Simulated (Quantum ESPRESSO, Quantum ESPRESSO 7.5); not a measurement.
# Complex bands of KZnF3 (cubic perovskite type) under compression and tension

Aim: the equilibrium lattice constant of KZnF3 (cubic perovskite type), and how gap and tunnelling decay along [001] change around it.

Calculated with Quantum ESPRESSO 7.5; plane-wave DFT, PBE, GBRV ultrasoft pseudopotentials.

### Step 1. Starting point

Symmetry: Pm-3m, No. 221, cubic system. The conventional cell has a = 3.930 Å, b = 3.930 Å, c = 3.930 Å, α = 90.00°, β = 90.00°, γ = 90.00°. Nearest to K lie 12 F at 2.78 Å. F has 2 Zn at 1.97 Å and 4 K at 2.78 Å nearest. Nearest to Zn lie 6 F at 1.97 Å. Farther neighbours and most contacts between anions are not listed.

### Step 2. Self-consistent run, a = 3.93 Å

pwcond needs a cell whose third axis lies along the current and stands perpendicular to the other two.

a0.scf.in

```
&control
  prefix = 'a0.scf'
  outdir = './out'
  pseudo_dir = './pseudo'
  calculation = 'scf'
  tprnfor = .true.
/
&system
  ibrav = 0
  nat = 5
  ntyp = 3
  ecutwfc = 40
  ecutrho = 200
  occupations = 'fixed'
  nbnd = 29
/
&electrons
  conv_thr = 1e-09
  mixing_beta = 0.6
  electron_maxstep = 120
/
ATOMIC_SPECIES
  K   39.0983  k_pbe_v1.4.uspp.F.UPF
  F   18.9984  f_pbe_v1.4.uspp.F.UPF
  Zn  65.3800  zn_pbe_v1.uspp.F.UPF
CELL_PARAMETERS angstrom
  3.93000000000000 0.00000000000000 0.00000000000000
  0.00000000000000 3.93000000000000 0.00000000000000
  0.00000000000000 0.00000000000000 3.93000000000000
ATOMIC_POSITIONS crystal
  K   0.000000000000 0.000000000000 0.000000000000
  F   0.500000000000 0.500000000000 0.000000000000
  Zn  0.500000000000 0.500000000000 0.500000000000
  F   0.500000000000 0.000000000000 0.500000000000
  F   0.000000000000 0.500000000000 0.500000000000
K_POINTS automatic
  6 6 6 0 0 0
```

On the command line:

```
$ OMP_NUM_THREADS=1 mpirun -n 2 pw.x -nk 2 -in a0.scf.in > a0.scf.out
```

Log:

```text
Program PWSCF v.7.5 starts
[citation notice left out]

     Parallel version (MPI & OpenMP), running on       2 processor cores
     Number of MPI processes:                 2
     Threads/MPI process:                     1

     MPI processes distributed on     1 nodes
[...]
Current dimensions of program PWSCF are:
     Max number of different atomic species (ntypx) = 10
     Max number of k-points (npk) =  40000
     Max angular momentum in pseudopotentials (lmaxx) =  4
     Message from routine setup:
     using ibrav=0 with symmetry is DISCOURAGED, use correct ibrav instead

     K-points division:     npool     =       2
     Subspace diagonalization in iterative solution of the eigenvalue problem:
     a serial algorithm will be used

     G-vector sticks info
     --------------------
     sticks:   dense  smooth     PW     G-vecs:    dense   smooth      PW
     Sum         877     697    221                19549    13949    2469

     Using Slab Decomposition

     bravais-lattice index     =            0
     lattice parameter (alat)  =       7.4266  a.u.
     unit-cell volume          =     409.6135 (a.u.)^3
     number of atoms/cell      =            5
     number of atomic types    =            3
     number of electrons       =        50.00
     number of Kohn-Sham states=           29
     kinetic-energy cutoff     =      40.0000  Ry
     charge density cutoff     =     200.0000  Ry
     scf convergence threshold =      1.0E-09
     mixing beta               =       0.6000
     number of iterations used =            8  plain     mixing
     Exchange-correlation= SLA  PW   PBE  PBE
                           (   1   4   3   4   0   0   0)

     celldm(1)=   7.426624  celldm(2)=   0.000000  celldm(3)=   0.000000
     celldm(4)=   0.000000  celldm(5)=   0.000000  celldm(6)=   0.000000

     crystal axes: (cart. coord. in units of alat)
               a(1) = (   1.000000   0.000000   0.000000 )
               a(2) = (   0.000000   1.000000   0.000000 )
               a(3) = (   0.000000   0.000000   1.000000 )

     reciprocal axes: (cart. coord. in units 2 pi/alat)
               b(1) = (  1.000000  0.000000  0.000000 )
               b(2) = (  0.000000  1.000000  0.000000 )
               b(3) = (  0.000000  0.000000  1.000000 )

     PseudoPot. # 1 for K  read from file:
     ./pseudo/k_pbe_v1.4.uspp.F.UPF
     Pseudo is Ultrasoft + core correction, Zval =  9.0
     Generated by new atomic code, or converted to UPF format
     Using radial grid of  841 points,  6 beta functions with:
                l(1) =   0
                l(2) =   0
                l(3) =   1
                l(4) =   1
                l(5) =   2
                l(6) =   2
     Q(r) pseudized with  6 coefficients,  rinner =    1.500   1.500   1.500
                                                       1.500   1.500

     PseudoPot. # 2 for F  read from file:
     ./pseudo/f_pbe_v1.4.uspp.F.UPF
     Pseudo is Ultrasoft, Zval =  7.0
     Generated by new atomic code, or converted to UPF format
     Using radial grid of  799 points,  4 beta functions with:
                l(1) =   0
                l(2) =   0
                l(3) =   1
                l(4) =   1
     Q(r) pseudized with  8 coefficients,  rinner =    0.950   0.950   0.950

     PseudoPot. # 3 for Zn read from file:
     ./pseudo/zn_pbe_v1.uspp.F.UPF
     Pseudo is Ultrasoft, Zval = 20.0
     Generated by new atomic code, or converted to UPF format
     Using radial grid of  943 points,  6 beta functions with:
                l(1) =   0
                l(2) =   0
                l(3) =   1
                l(4) =   1
                l(5) =   2
                l(6) =   2
     Q(r) pseudized with  8 coefficients,  rinner =    1.100   1.100   1.100
                                                       1.100   1.100

     atomic species   valence    mass     pseudopotential
     K                 9.00    39.09830     K ( 1.00)
     F                 7.00    18.99840     F ( 1.00)
     Zn               20.00    65.38000     Zn( 1.00)

     48 Sym. Ops., with inversion, found

   Cartesian axes

     site n.     atom                  positions (alat units)
         1        K      tau(   1) = (   0.0000000   0.0000000   0.0000000  )
         2        F      tau(   2) = (   0.5000000   0.5000000   0.0000000  )
         3        Zn     tau(   3) = (   0.5000000   0.5000000   0.5000000  )
         4        F      tau(   4) = (   0.5000000   0.0000000   0.5000000  )
         5        F      tau(   5) = (   0.0000000   0.5000000   0.5000000  )

     number of k points=    20
                       cart. coord. in units 2pi/alat
        k(    1) = (   0.0000000   0.0000000   0.0000000), wk =   0.0092593
        k(    2) = (   0.0000000   0.0000000   0.1666667), wk =   0.0555556
        k(    3) = (   0.0000000   0.0000000   0.3333333), wk =   0.0555556
        k(    4) = (   0.0000000   0.0000000  -0.5000000), wk =   0.0277778
        k(    5) = (   0.0000000   0.1666667   0.1666667), wk =   0.1111111
        k(    6) = (   0.0000000   0.1666667   0.3333333), wk =   0.2222222
        k(    7) = (   0.0000000   0.1666667  -0.5000000), wk =   0.1111111
        k(    8) = (   0.0000000   0.3333333   0.3333333), wk =   0.1111111
        k(    9) = (   0.0000000   0.3333333  -0.5000000), wk =   0.1111111
        k(   10) = (   0.0000000  -0.5000000  -0.5000000), wk =   0.0277778
[...]
k(   20) = (  -0.5000000  -0.5000000  -0.5000000), wk =   0.0092593

     Dense  grid:    19549 G-vectors     FFT dimensions: (  36,  36,  36)

     Smooth grid:    13949 G-vectors     FFT dimensions: (  30,  30,  30)

     Estimated max dynamical RAM per process >      54.96 MB

     Estimated total dynamical RAM >     105.14 MB

     Initial potential from superposition of free atoms

     starting charge      49.4964, renormalised to      50.0000
     Starting wfcs are   33 randomized atomic wfcs

     total cpu time spent up to now is        1.5 secs

     per-process dynamical memory:    49.4 Mb

     Self-consistent Calculation

     iteration #  1     ecut=    40.00 Ry     beta= 0.60
     Davidson diagonalization with overlap
     ethr =  1.00E-02,  avg # of iterations =  6.0

     total cpu time spent up to now is        2.3 secs

     total energy              =    -664.48068343 Ry
     estimated scf accuracy    <       0.68582771 Ry

     iteration #  2     ecut=    40.00 Ry     beta= 0.60
[...]
total energy              =    -664.73710122 Ry
     estimated scf accuracy    <       0.50581454 Ry

     iteration #  3     ecut=    40.00 Ry     beta= 0.60
[...]
total energy              =    -664.82105544 Ry
     estimated scf accuracy    <       0.00656901 Ry

     iteration #  4     ecut=    40.00 Ry     beta= 0.60
[...]
c_bands:  1 eigenvalues not converged
[...]
total energy              =    -664.82385497 Ry
     estimated scf accuracy    <       0.00274642 Ry

     iteration #  5     ecut=    40.00 Ry     beta= 0.60
[...]
total energy              =    -664.82462185 Ry
     estimated scf accuracy    <       0.00011727 Ry

     iteration #  6     ecut=    40.00 Ry     beta= 0.60
[...]
total energy              =    -664.82465920 Ry
     estimated scf accuracy    <       0.00000869 Ry

     iteration #  7     ecut=    40.00 Ry     beta= 0.60
[...]
total energy              =    -664.82466173 Ry
     estimated scf accuracy    <       0.00000140 Ry

     iteration #  8     ecut=    40.00 Ry     beta= 0.60
[...]
total energy              =    -664.82466186 Ry
     estimated scf accuracy    <       0.00000026 Ry

     iteration #  9     ecut=    40.00 Ry     beta= 0.60
[...]
total energy              =    -664.82466195 Ry
     estimated scf accuracy    <       0.00000002 Ry

     iteration # 10     ecut=    40.00 Ry     beta= 0.60
[...]
End of self-consistent calculation

          k = 0.0000 0.0000 0.0000 (  1743 PWs)   bands (ev):

  -116.1523 -70.3790 -70.3790 -70.3790 -21.1006 -16.0534 -15.2975 -15.2975
    -4.5926  -4.5926  -4.5926   1.4371   1.4371   1.4371   2.6692   2.6692
     2.6692   3.0993   3.0993   3.6654   3.6654   3.6654   3.9497   3.9497
     3.9497  10.4205  14.6495  14.6495  16.0133

          k = 0.0000 0.0000 0.1667 (  1775 PWs)   bands (ev):

  -116.1523 -70.3791 -70.3790 -70.3790 -21.0911 -16.0180 -15.3341 -15.2951
    -4.5856  -4.5765  -4.5765   0.9833   1.4543   1.4543   2.4926   2.4926
     2.6707   3.0995   3.1143   3.5982   3.7342   3.7342   4.0024   4.0024
     4.1312  10.9844  14.9001  14.9324  16.2874

          k = 0.0000 0.0000 0.3333 (  1767 PWs)   bands (ev):

  -116.1523 -70.3792 -70.3790 -70.3790 -21.0720 -15.9354 -15.4187 -15.2903
    -4.5699  -4.5421  -4.5421   0.3360   1.5093   1.5093   2.1889   2.1889
     2.6738   2.9051   3.0999   3.4683   3.7379   3.7379   4.1736   4.1736
     4.5043  12.3380  15.1453  15.4286  17.2573

          k = 0.0000 0.0000-0.5000 (  1750 PWs)   bands (ev):

  -116.1523 -70.3792 -70.3790 -70.3790 -21.0623 -15.8837 -15.4712 -15.2879
    -4.5619  -4.5242  -4.5242   0.0744   1.5592   1.5592   2.0326   2.0326
     2.6753   2.7817   3.1001   3.4053   3.7218   3.7218   4.2598   4.2598
     4.6604  13.4129  14.7220  15.7102  17.3296

          k = 0.0000 0.1667 0.1667 (  1765 PWs)   bands (ev):

  -116.1523 -70.3791 -70.3791 -70.3790 -21.0824 -15.9801 -15.3488 -15.3129
    -4.6098  -4.5599  -4.5490   0.9081   1.0667   1.4756   2.2194   2.4273
     2.5635   3.1404   3.2623   3.6667   3.7360   3.8314   3.8445   4.0087
     4.5659  11.4626  15.1228  15.2442  16.5005

          k = 0.0000 0.1667 0.3333 (  1759 PWs)   bands (ev):

  -116.1523 -70.3792 -70.3791 -70.3791 -21.0648 -15.8908 -15.4241 -15.3160
    -4.6085  -4.5449  -4.5263   0.2960   1.0359   1.5410   1.8361   2.1634
     2.5221   3.0927   3.2437   3.6414   3.7196   3.8756   4.0882   4.1490
     5.0142  12.6718  15.4216  15.7142  17.1406

[...]
highest occupied, lowest unoccupied level (ev):     6.3169   10.4205

!    total energy              =    -664.82466196 Ry
     estimated scf accuracy    <          2.9E-10 Ry

     The total energy is the sum of the following terms:
     one-electron contribution =    -534.75555114 Ry
     hartree contribution      =     292.16918633 Ry
     xc contribution           =     -79.88119319 Ry
     ewald contribution        =    -342.35710396 Ry

     convergence has been achieved in  10 iterations

     Forces acting on atoms (cartesian axes, Ry/au):

     atom    1 type  1   force =     0.00000000    0.00000000    0.00000000
     atom    2 type  2   force =     0.00000000    0.00000000    0.00000000
     atom    3 type  3   force =     0.00000000    0.00000000    0.00000000
     atom    4 type  2   force =     0.00000000    0.00000000    0.00000000
     atom    5 type  2   force =     0.00000000    0.00000000    0.00000000

     Total force =     0.000000     Total SCF correction =     0.000000

[...]
=------------------------------------------------------------------------------=
   JOB DONE.
=------------------------------------------------------------------------------=
```

Wall time 11 s (2 MPI ranks of Intel Xeon Platinum 8259CL at 2.50GHz (Skylake/Cascade Lake), shared host); peak memory 0.21 GiB.

Numbers from this step:

- free energy: -9045.4003 eV
- valence top, on the run's zero: 6.317 eV
- conduction bottom, on the run's zero: 10.42 eV
- gap by band count: 4.104 eV

(Continued in part 2 of 4.)

[Logs are printed without paths, hosts, clocks, repeated set-up lines and the standing remarks that a program may print on its own settings, such as how far it seeks lower states.]

[Hosts, paths, dates, database ids (printed as entryN), source tags and the programs' standing remarks are cut or masked in the printed files.]

[Maps of the electrostatic potential energy from the unnamed code leave out the sawtooth potential of an applied field or a dipole correction, so their vacuum need not be flat; planar profiles and work functions include it.]
